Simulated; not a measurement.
# Simulated STM of graphene on Co(0001), part 2 of 3

Aim: Tersoff-Hamann images and vacuum spectra of graphene on Co(0001).

Plane-wave DFT, PBE-D3(BJ), built-in PAW (the session's first sound run).

So far, work function, upper face (eV): step 2 (relaxation) 3.43.

### 3. Band densities for the images

This step: plane-wave DFT, PBE-D3(BJ), built-in PAW; Tersoff-Hamann images.

In the Tersoff-Hamann model the current follows the density of the states between the Fermi level and the bias, at the tip's place. That density is a faint tail, so the mesh is dense, empty bands are added and converged tightly, and narrow windows give the spectrum.

File input.yaml:

```yaml
crystal:
  lattice:
    - [2.467, 0.0, 0.0]
    - [-1.2335, 2.1364846711, 0.0]
    - [0.0, 0.0, 25.40683]
  atoms:
    - { symbol: Co, position: [0.3333333333, 0.6666666667, 0.3345557081], spin: 1.7 }
    - { symbol: Co, position: [0.0, 0.0, 0.4146762898], spin: 1.7 }
    - { symbol: Co, position: [0.3333333333, 0.6666666667, 0.4942071549], spin: 1.7 }
    - { symbol: Co, position: [0.0, 0.0, 0.5708010084], spin: 1.7 }
    - { symbol: C, position: [0.0, 0.0, 0.6548081983] }
    - { symbol: C, position: [0.6666666667, 0.3333333333, 0.6542053809] }
magnetization:
  spin_polarized: true
kpoints:
  mp_grid: { grid: [30, 30, 1] }
hamiltonian:
  xc: pbe
  dispersion: d3bj
scf:
  occupations: { method: fermi_dirac, width: 0.05 }
  convergence: { dr2_threshold: 1.0e-09 }
  n_extra_bands: 15
efield:
  axis: 3
  dipole_correction: true
  ramp_position: 0.97
  ramp_width: 0.06
output:
  band_densities:
    - { e_range: [-0.3, 0] }
    - { e_range: [-1.0, 0] }
    - { e_range: [-2.0, 0] }
    - { e_range: [0, 0.3] }
    - { e_range: [0, 1.0] }
    - { e_range: [0, 2.0] }
    - { e_range: [-2.0, -1.8] }
    - { e_range: [-1.8, -1.6] }
    - { e_range: [-1.6, -1.4] }
    - { e_range: [-1.4, -1.2] }
    - { e_range: [-1.2, -1.0] }
    - { e_range: [-1.0, -0.8] }
    - { e_range: [-0.8, -0.6] }
    - { e_range: [-0.6, -0.4] }
    - { e_range: [-0.4, -0.2] }
    - { e_range: [-0.2, 0.0] }
    - { e_range: [0.0, 0.2] }
    - { e_range: [0.2, 0.4] }
    - { e_range: [0.4, 0.6] }
    - { e_range: [0.6, 0.8] }
    - { e_range: [0.8, 1.0] }
    - { e_range: [1.0, 1.2] }
    - { e_range: [1.2, 1.4] }
    - { e_range: [1.4, 1.6] }
    - { e_range: [1.6, 1.8] }
    - { e_range: [1.8, 2.0] }
  band_residual_tolerance: 0.0001
  dos: { projected: true, e_range: [-5, 4] }
  write_potential: true
  write_density: true
  volumetric_format: npy
```

Run with:

```bash
$ dft run input.yaml --threads 4 --pin off --max-ram 6144MiB --backend cpu --events-out ev --progress --plain --runs-dir out
```

Numbers of over 12 decimals in the logs are rounded to 6 here.

Output:

```text
[...]
Crystal: 6 atoms, lattice volume = 133.912 Å³
Basis set: ecut = 420 eV, 2539 PW (Γ)
Bands: 53, of which v1, the nominal top of the filled ones, is band 38 counted from 1 (37 counted from 0)
Symmetry: 6 space group operations
k-points: 91 of 900 (time reversal used)
[...]
Starting moments: Σ|m| = 6.8 μB on 4 of 6 sites
[...]
SCF iter   1: F=—  HF=-21005.722678 eV  |F-HF|=—  |Δ(HF+E_count)|=         —  Δρ=6.30e-2 (↑2.74e-2 ↓6.30e-2)  dr2=8.08e0  dr2_m=9.86e-1  M=6.914 μB ∫|m|=7.206 μB  β_m=1.00  ethr=3.10e-3  p=-0.000 e·Å  D=-1.60e-6 V/Å  ΔV_dip=0.00 eV  dr2_dipole=1.10e-1  V_vac-E_F(+/−)=7.52/7.52 eV  ⟨swp⟩=10.9  Hψ=51732  notcnv=0  defer=229
[...]
SCF iter  16: F=-21006.697241 eV  HF=-21006.697241 eV  |F-HF|=8.29e-10  |Δ(HF+E_count)|=  1.46e-11  Δρ=6.81e-7 (↑4.27e-7 ↓6.81e-7)  dr2=9.21e-10  dr2_m=7.63e-11  M=6.408 μB ∫|m|=7.159 μB  ethr=1.32e-12  p=0.049 e·Å  D=6.57e-2 V/Å  ΔV_dip=-1.67 eV  dr2_dipole=6.81e-14  V_vac-E_F(+/−)=3.41/5.08 eV  ⟨swp⟩=15.6  Hψ=49335  notcnv=0
SCF 1 converged in 16 iterations: F = -21006.697241 eV  dr2 = 9.21e-10
[...]
solved again in the potential of the output density, not every published eigenvalue holds within its bar: in spin ↑, 1 eigenvalue moved, the lowest at band 1; the one that moved furthest (k=90, band 1), published at -91.233 eV, moved by 0.00016 eV, against a bar of 0.00014 eV; in spin ↓, 91 eigenvalues moved, the lowest at band 2; the one that moved furthest (k=90, band 2), published at -89.158 eV, moved by 0.00016 e [...]
[...]
SCF converged after 16 iterations
Magnetization: 6.4084 μB (41.2042 up, 34.7958 down)
Absolute magnetization: 7.1618 μB (∫|ρ↑−ρ↓|, with the PAW one-centre terms)
[...]
Per-site moments (μB) at R_I (Å): [(1.791491, 1.017637), (1.692692, 1.017637), (1.639773, 0.994770), (1.557705, 0.880422), (-0.027429, 0.587567), (0.026439, 0.587567)]
Free energy (F): -21006.697241 eV
[...]
Internal energy: -21006.666181 eV  (E = F + TS)
E sigma→0 (E₀):  -21006.681711 eV
Entropy (-TS):   -0.031060 eV (-5.177 meV/atom)
Fermi energy:    4.831577 eV
Dipole field:    D = 0.065660 V/Å  (p = 0.048591 e·Å, saw-weighted, corrected)
Work function:   Φ+ = 3.4148 eV   Φ− = 5.0830 eV
[...]
--- Band table (eV; the first three rows and the last of 182) ---
  k-point 0 ↑: bands = [... 34 lower, 2.4880, 3.0557, 3.0557, 3.4422, 3.4422, 3.7875, 3.7875, 3.9465, ... 11 higher]
  k-point 1 ↑: bands = [... 34 lower, 2.4983, 3.0413, 3.0481, 3.4352, 3.4378, 3.6982, 3.7871, 3.9223, ... 11 higher]
  k-point 2 ↑: bands = [... 34 lower, 2.5149, 2.9949, 3.0275, 3.3500, 3.4257, 3.5763, 3.7856, 3.9594, ... 11 higher]
  k-point 90 ↓: bands = [... 34 lower, 4.6798, 5.1863, 5.5787, 5.7647, 5.7846, 5.8449, 6.1651, 10.7224, ... 11 higher]
--- Band densities, each state counted as filled ---
  window                                       electrons  max residual (eV)  cut levels
  e_range: [-0.3, 0]                 0.202222 + 0.730000             4.0e-6           0
  e_range: [-1, 0]                   3.296667 + 4.033333             4.2e-6           0
  e_range: [-2, 0]                   7.693333 + 8.304444             4.2e-6           0
  e_range: [0, 0.3]                  0.232222 + 0.888889             1.1e-5           0
  e_range: [0, 1]                    0.805556 + 4.322222             4.4e-5           0
  e_range: [0, 2]                    1.438889 + 7.182222             4.4e-5           0
  e_range: [-2, -1.8]                0.676667 + 0.326667             3.6e-6           0
  e_range: [-1.8, -1.6]              0.904444 + 0.841111             3.3e-6           0
  e_range: [-1.6, -1.4]              0.926667 + 1.040000             3.9e-6           0
  e_range: [-1.4, -1.2]              0.720000 + 0.842222             3.1e-6           0
  e_range: [-1.2, -1]                1.168889 + 1.221111             2.7e-6           0
  e_range: [-1, -0.8]                1.363333 + 1.168889             3.0e-6           0
  e_range: [-0.8, -0.6]              1.066667 + 0.858889             3.6e-6           0
  e_range: [-0.6, -0.4]              0.617778 + 0.665556             4.2e-6           0
  e_range: [-0.4, -0.2]              0.135556 + 0.763333             4.0e-6           0
  e_range: [-0.2, 0]                 0.113333 + 0.576667             4.0e-6           0
  e_range: [0, 0.2]                  0.165556 + 0.615556             1.1e-5           0
  e_range: [0.2, 0.4]                0.140000 + 0.648889             1.1e-5           0
  e_range: [0.4, 0.6]                0.166667 + 0.865556             3.8e-5           0
  e_range: [0.6, 0.8]                0.180000 + 0.845556             3.4e-5           0
  e_range: [0.8, 1]                  0.153333 + 1.346667             4.4e-5           0
  e_range: [1, 1.2]                  0.130000 + 1.397778             3.2e-5           0
  e_range: [1.2, 1.4]                0.146667 + 0.672222             3.0e-5           0
  e_range: [1.4, 1.6]                0.053333 + 0.290000             2.4e-5           0
  e_range: [1.6, 1.8]                0.173333 + 0.280000             3.7e-5           0
  e_range: [1.8, 2]                  0.130000 + 0.220000             2.4e-5           0
```

Elapsed: 44 s, on 4 threads of INTEL XEON PLATINUM 8581C at 2.10GHz (Emerald Rapids), shared host; peak memory 1.5 GiB.

In the SCF lines HF is the Harris–Foulkes energy and dr2 the Hartree energy of the density residual, in eV; the loop may stop once dr2 is under the threshold and the program's other checks hold. Hψ counts applications of the Hamiltonian.

This step gave:

| Item | Value |
| --- | --- |
| energy at zero smearing | -21006.6817 eV |
| total moment | 6.408 μB |
| site moments | 1.791, 1.693, 1.640, 1.558, -0.02743, 0.02644 μB |
| work function, upper face | 3.415 eV |
| work function, lower face | 5.083 eV |
| dipole along the normal | 0.04859 e·Å |
| decay constant at -0.3 V | 1.062 Å⁻¹ |
| decay constant at -1 V | 1.154 Å⁻¹ |
| decay constant at -2 V | 1.200 Å⁻¹ |
| decay constant at +0.3 V | 1.087 Å⁻¹ |
| decay constant at +1 V | 1.013 Å⁻¹ |
| decay constant at +2 V | 0.8900 Å⁻¹ |
| step between the vacuum levels | -1.668 eV |

Tip height over the top atom over a1 and a2. Constant current at the density 1.203e-05 e/Å^3, sample bias +0.3 V.

Values in Å, 12 rows by 16 columns, each cell a mean:
```
3.035 3.032 3.026 3.017 3.008 2.999 2.992 2.988 2.989 2.993 3.001 3.010 3.020 3.028 3.033 3.036
3.029 3.024 3.017 3.009 3.001 2.994 2.989 2.988 2.991 2.997 3.005 3.013 3.021 3.026 3.030 3.031
3.015 3.010 3.004 2.998 2.993 2.988 2.987 2.988 2.993 2.998 3.004 3.010 3.015 3.018 3.019 3.018
3.003 2.999 2.995 2.991 2.988 2.986 2.986 2.988 2.992 2.995 2.999 3.003 3.006 3.008 3.007 3.006
2.990 2.990 2.989 2.988 2.987 2.987 2.987 2.988 2.989 2.990 2.991 2.991 2.992 2.992 2.991 2.992
2.986 2.988 2.990 2.990 2.991 2.990 2.989 2.988 2.986 2.984 2.982 2.981 2.981 2.981 2.982 2.984
2.989 2.994 2.997 2.999 2.998 2.996 2.992 2.987 2.982 2.977 2.973 2.971 2.972 2.974 2.979 2.984
2.998 3.003 3.007 3.007 3.005 3.001 2.995 2.987 2.979 2.973 2.968 2.968 2.970 2.976 2.983 2.991
3.013 3.018 3.019 3.018 3.013 3.006 2.996 2.987 2.977 2.972 2.969 2.972 2.978 2.986 2.995 3.005
3.025 3.028 3.027 3.023 3.016 3.008 2.997 2.987 2.978 2.974 2.975 2.980 2.988 2.998 3.009 3.017
3.034 3.035 3.032 3.026 3.017 3.007 2.996 2.987 2.982 2.981 2.985 2.992 3.002 3.013 3.023 3.030
3.038 3.036 3.032 3.024 3.014 3.004 2.995 2.988 2.984 2.987 2.993 3.002 3.012 3.022 3.030 3.036
```
Columns: a1 from 0 to 0.944; rows upwards: a2 from 0 to 0.944.

Tip height over the top atom over a1 and a2. Constant current at the density 2.800e-04 e/Å^3, sample bias +2 V, tip polarisation 0.4 along the up spin.

Ten even steps from '_' (2.983 Å) to '@' (3.020 Å):
```
@@@@%%##**==--::::::::--==**##%%@@@@
@@%%##**++--::......::--++**##%%@@@@
%%##**++--::........::--++**##%%%%%%
##**++--::..______..::--++**########
++==--::..________..::--==++**####**
==--::..__________..::--==++++++++++
--::....________....::--====++++====
::::....______....::::--==========--
::::............::::----------------
::::::::::::::::::------------------
------------------------------------
====++++++========------::------====
++********++++====------------====++
##########**++++==----------==++++**
%%%%%%%%####++++==--------==++++####
@@@@@@%%####++====------====++####%%
@@@@@@%%##**++==--------==++**##%%@@
@@@@@@%%##++==--::::::--==++##%%@@@@
```
Columns: a1 from 0 to 0.944; rows upwards: a2 from 0 to 0.944.

Tip height over the top atom over a1 and a2. Constant current at the density 5.569e-05 e/Å^3, sample bias -1 V, tip polarisation 0.4 along the up spin.

Values in Å, 12 rows by 16 columns, each cell a mean:
```
3.00 3.00 3.00 2.99 2.99 2.98 2.98 2.98 2.98 2.98 2.98 2.99 2.99 3.00 3.00 3.00
3.00 2.99 2.99 2.98 2.97 2.96 2.96 2.96 2.96 2.97 2.97 2.98 2.99 3.00 3.00 3.00
3.00 2.99 2.98 2.96 2.95 2.94 2.94 2.94 2.95 2.96 2.98 2.99 3.00 3.01 3.01 3.01
3.00 2.98 2.97 2.95 2.94 2.93 2.93 2.94 2.95 2.97 2.99 3.00 3.01 3.02 3.02 3.01
3.00 2.98 2.96 2.95 2.94 2.93 2.94 2.95 2.97 2.99 3.01 3.02 3.03 3.03 3.02 3.01
3.00 2.98 2.96 2.95 2.94 2.95 2.96 2.98 3.00 3.01 3.03 3.03 3.04 3.04 3.03 3.02
3.00 2.98 2.97 2.96 2.96 2.97 2.99 3.00 3.02 3.03 3.04 3.05 3.05 3.04 3.03 3.02
3.00 2.99 2.98 2.98 2.98 2.99 3.01 3.02 3.03 3.04 3.05 3.05 3.05 3.04 3.03 3.01
3.00 2.99 2.99 2.99 3.00 3.01 3.02 3.03 3.04 3.05 3.05 3.05 3.04 3.03 3.02 3.01
3.00 3.00 3.00 3.00 3.01 3.02 3.03 3.03 3.04 3.04 3.04 3.04 3.03 3.02 3.02 3.01
3.00 3.00 3.00 3.01 3.01 3.01 3.02 3.02 3.02 3.02 3.02 3.02 3.02 3.01 3.01 3.00
3.00 3.00 3.00 3.00 3.00 3.00 3.00 3.00 3.00 3.00 3.00 3.00 3.00 3.00 3.00 3.00
```
Columns: a1 from 0 to 0.944; rows upwards: a2 from 0 to 0.944.

Tip height over the top atom over a1 and a2. Constant current at the density 8.105e-05 e/Å^3, sample bias -2 V, tip polarisation 0.4 along the up spin.

Values in Å, 12 rows by 16 columns, each cell a mean:
```
3.020 3.017 3.010 3.003 2.994 2.986 2.980 2.977 2.978 2.982 2.989 2.997 3.005 3.013 3.018 3.020
3.016 3.009 3.000 2.989 2.978 2.969 2.962 2.961 2.965 2.973 2.983 2.995 3.005 3.013 3.018 3.019
3.007 2.997 2.984 2.970 2.958 2.949 2.946 2.949 2.958 2.970 2.984 2.997 3.007 3.014 3.017 3.015
3.000 2.987 2.973 2.959 2.948 2.941 2.942 2.948 2.962 2.976 2.990 3.002 3.011 3.016 3.016 3.011
2.994 2.979 2.965 2.953 2.946 2.944 2.949 2.960 2.975 2.989 3.002 3.011 3.017 3.018 3.015 3.006
2.991 2.978 2.966 2.958 2.954 2.957 2.964 2.975 2.990 3.002 3.012 3.018 3.021 3.019 3.014 3.004
2.993 2.983 2.976 2.972 2.972 2.977 2.986 2.996 3.007 3.016 3.022 3.024 3.024 3.020 3.014 3.004
2.998 2.992 2.987 2.987 2.989 2.994 3.001 3.009 3.017 3.022 3.026 3.026 3.024 3.020 3.014 3.006
3.006 3.004 3.003 3.004 3.006 3.010 3.014 3.018 3.022 3.024 3.025 3.024 3.022 3.019 3.015 3.010
3.013 3.013 3.013 3.013 3.014 3.016 3.018 3.019 3.019 3.020 3.020 3.020 3.019 3.018 3.016 3.015
3.020 3.020 3.019 3.017 3.016 3.014 3.012 3.010 3.009 3.009 3.010 3.011 3.013 3.015 3.017 3.019
3.022 3.021 3.018 3.014 3.009 3.004 3.000 2.997 2.996 2.997 3.000 3.004 3.009 3.014 3.018 3.020
```
Columns: a1 from 0 to 0.944; rows upwards: a2 from 0 to 0.944.

Density over a1 and a2. Constant height 4.5 Å over the top atom, sample bias +0.3 V.

Ten even steps from '0' (4.51 × 1e-7 e/Å³) to '9' (4.60 × 1e-7 e/Å³):
```
999887666666788999
999887777777889999
988888777788888999
888888888888888888
777888888887777777
667788888776666566
567788887765544445
567788877654333334
567788776543211234
567888765421101124
567887654310000134
678887653210001235
788887643100001346
889887643110113467
999987543211234578
999987643323346789
999987654444567899
999987655555678999
```
Columns: a1 from 0 to 0.944; rows upwards: a2 from 0 to 0.944.

The local density of states 4 A over the top atom by energy, zero at the Fermi level; values in e/(Å³ eV):

| energy (eV) | mean over the cell | over C (atom 5) | over Co (atom 4) |
| --- | --- | --- | --- |
| -1.90 | 7.4e-7 | 8.2e-7 | 8.2e-7 |
| -1.70 | 1.1e-6 | 1.2e-6 | 1.2e-6 |
| -1.50 | 1.2e-6 | 1.5e-6 | 1.5e-6 |
| -1.30 | 2.1e-6 | 2.2e-6 | 2.2e-6 |
| -1.10 | 3.5e-6 | 3.5e-6 | 3.5e-6 |
| -0.90 | 3.3e-6 | 3.5e-6 | 3.5e-6 |
| -0.70 | 3.2e-6 | 3.2e-6 | 3.2e-6 |
| -0.50 | 4.9e-6 | 4.8e-6 | 4.8e-6 |
| -0.30 | 4.0e-6 | 4.0e-6 | 4.0e-6 |
| -0.10 | 6.9e-6 | 6.9e-6 | 6.9e-6 |
| 0.10 | 4.3e-6 | 4.4e-6 | 4.4e-6 |
| 0.30 | 9.1e-6 | 9.2e-6 | 9.2e-6 |
| 0.50 | 1.9e-5 | 1.9e-5 | 1.9e-5 |
| 0.70 | 9.4e-6 | 9.4e-6 | 9.4e-6 |
| 0.90 | 2.5e-5 | 2.5e-5 | 2.5e-5 |
| 1.10 | 3.1e-5 | 3.1e-5 | 3.1e-5 |
| 1.30 | 3.3e-5 | 3.3e-5 | 3.3e-5 |
| 1.50 | 4.5e-5 | 4.5e-5 | 4.5e-5 |
| 1.70 | 3.0e-5 | 3.1e-5 | 3.1e-5 |
| 1.90 | 5.1e-5 | 5.1e-5 | 5.1e-5 |

The spin polarisation of the vacuum states at 4 A by energy, zero at the Fermi level:

| energy (eV) | mean over the cell | over C (atom 5) | over Co (atom 4) |
| --- | --- | --- | --- |
| -1.90 | 0.343 | 0.290 | 0.290 |
| -1.70 | -0.303 | -0.327 | -0.327 |
| -1.50 | -0.417 | -0.491 | -0.491 |
| -1.30 | 0.294 | 0.263 | 0.263 |
| -1.10 | 0.458 | 0.463 | 0.463 |
| -0.90 | 0.279 | 0.248 | 0.248 |
| -0.70 | 0.487 | 0.460 | 0.460 |
| -0.50 | 0.939 | 0.936 | 0.936 |
| -0.30 | 0.490 | 0.476 | 0.476 |
| -0.10 | 0.164 | 0.168 | 0.168 |
| 0.10 | 0.853 | 0.853 | 0.853 |
| 0.30 | 0.283 | 0.291 | 0.291 |
| 0.50 | -0.462 | -0.451 | -0.451 |
| 0.70 | -0.208 | -0.195 | -0.195 |
| 0.90 | -0.172 | -0.160 | -0.160 |
| 1.10 | -0.581 | -0.570 | -0.570 |
| 1.30 | -0.419 | -0.416 | -0.416 |
| 1.50 | -0.259 | -0.261 | -0.261 |
| 1.70 | -0.243 | -0.243 | -0.243 |
| 1.90 | -0.388 | -0.394 | -0.394 |

States from -0.3 to 0 eV. The planar mean of the window's density by height over the top atom:

| height over the top atom (Å) | planar mean of the window's density (e/Å³) |
| --- | --- |
| 1.50 | 3.2e-4 |
| 1.75 | 1.9e-4 |
| 2.00 | 1.2e-4 |
| 2.25 | 7.4e-5 |
| 2.50 | 4.5e-5 |
| 2.75 | 2.7e-5 |
| 3.00 | 1.6e-5 |
| 3.25 | 9.8e-6 |
| 3.50 | 5.8e-6 |
| 3.75 | 3.4e-6 |
| 4.00 | 2.0e-6 |
| 4.25 | 1.2e-6 |
| 4.50 | 6.9e-7 |
| 4.75 | 4.0e-7 |
| 5.00 | 2.3e-7 |
| 5.25 | 1.4e-7 |
| 5.50 | 8.0e-8 |
| 5.75 | 4.7e-8 |
| 6.00 | 2.7e-8 |
| 6.25 | 1.6e-8 |
| 6.50 | 9.4e-9 |
| 6.75 | 5.5e-9 |
| 7.00 | 3.3e-9 |

Projected DOS per atom over height of the atomic layer and energy from the Fermi level. Layers: Co Co Co Co C2 from below.

Ten even steps from '_' (0.04 states/eV) to '@' (3.07 states/eV), each cell a mean:
```
__________
__________
__________
__________
__________
..__....__
::----::__
++++++==__
==--::--__
--::::::__
----::--__
##%%@@%%__
@@%%####__
%%++++##__
**======__
%%##**##__
##++****__
--====--__
==++++==__
::------__
::--==--__
..::::::__
```
Columns: height of the atomic layer (Å) from 8.5 to 16.6; rows upwards: energy from the Fermi level (eV) from -4.97 to 3.92.

Spin density in the ca plane at fractional y = 0.000, with atoms of Co and C within 0.2 Å of it.

Ten even steps from '0' (-0.1 e/Å³) to '9' (5.6 e/Å³), each cell a mean:
```
00000002520000000025200000000000000000000000
00000000100000000001000000000000000000000000
00000000000000000000000000000000000000000000
00000000000000000000000000000000000000000000
00000000000000000000000000000000000000000000
00000000000000000000000000000000000000000000
00000001310000000013100000000000000000000000
00000003940000000039300000000000000000000000
```
Columns run along c (16.0 Å, from fractional 0.30 to 0.93 of the cell), rows up along a (2.5 Å). Atoms in or near the plane, at fractional coordinates: Co at (0.41, 0.00), Co at (0.57, 0.00), C at (0.65, 0.00).

Band density in the ca plane at fractional y = 0.000, with atoms of Co and C within 0.2 Å of it.

Ten steps, logarithmic in the rise over the least value, from '0' (0.00 Å⁻³) to '9' (0.59 Å⁻³), each cell a mean:
```
11111136873111001268720010100000000000000000
11221124542111111245420000000000000000000000
12221112221112211122210000000000000000000000
22332111110112321011100000000000000000000000
22321111211112221111110000000000000000000000
12221113432111111233320000000000000000000000
11111125763111101267620000000000000000000000
11111137983100001279720011100000000000000000
```
Columns run along c (16.0 Å, from fractional 0.30 to 0.93 of the cell), rows up along a (2.5 Å). Atoms in or near the plane, at fractional coordinates: Co at (0.41, 0.00), Co at (0.57, 0.00), C at (0.65, 0.00).

Band density in the ca plane at fractional y = 0.000, with atoms of Co and C within 0.2 Å of it.

Ten steps, logarithmic in the rise over the least value, from '0' (0.0 Å⁻³) to '9' (4.9 Å⁻³), each cell a mean:
```
11110136873100001368730000000000000000000000
11111124542111111245420000000000000000000000
12221012221012221112210000000000000000000000
12331001110023321001000000000000000000000000
12321001110013321011100000000000000000000000
11221113431111211133310000000000000000000000
11110125763100001267630000000000000000000000
11100137983100001379830010100000000000000000
```
Columns run along c (16.0 Å, from fractional 0.30 to 0.93 of the cell), rows up along a (2.5 Å). Atoms in or near the plane, at fractional coordinates: Co at (0.41, 0.00), Co at (0.57, 0.00), C at (0.65, 0.00).

By hand: a state at energy E under a flat barrier decays with κ = 0.512 √(barrier in eV) Å⁻¹. For the window at +0.3 V the mean barrier is 3.41 − (+0.15) = 3.26 eV, so κ = 0.93 Å⁻¹ for states at the zone centre; the fit gives 1.09 Å⁻¹. It is larger, as for states with momentum along the surface, which decay faster.

Over the biases and setpoints the corrugation runs from 7.5e-4 to 0.11 Å.

[end of part 2 of 3]

[Logs are printed without paths, hosts, clocks, repeated set-up lines and the standing remarks that a program may print on its own settings, such as how far it seeks lower states.]

[Hosts, paths, dates, database ids (printed as entryN), source tags and the programs' standing remarks are cut or masked in the printed files.]
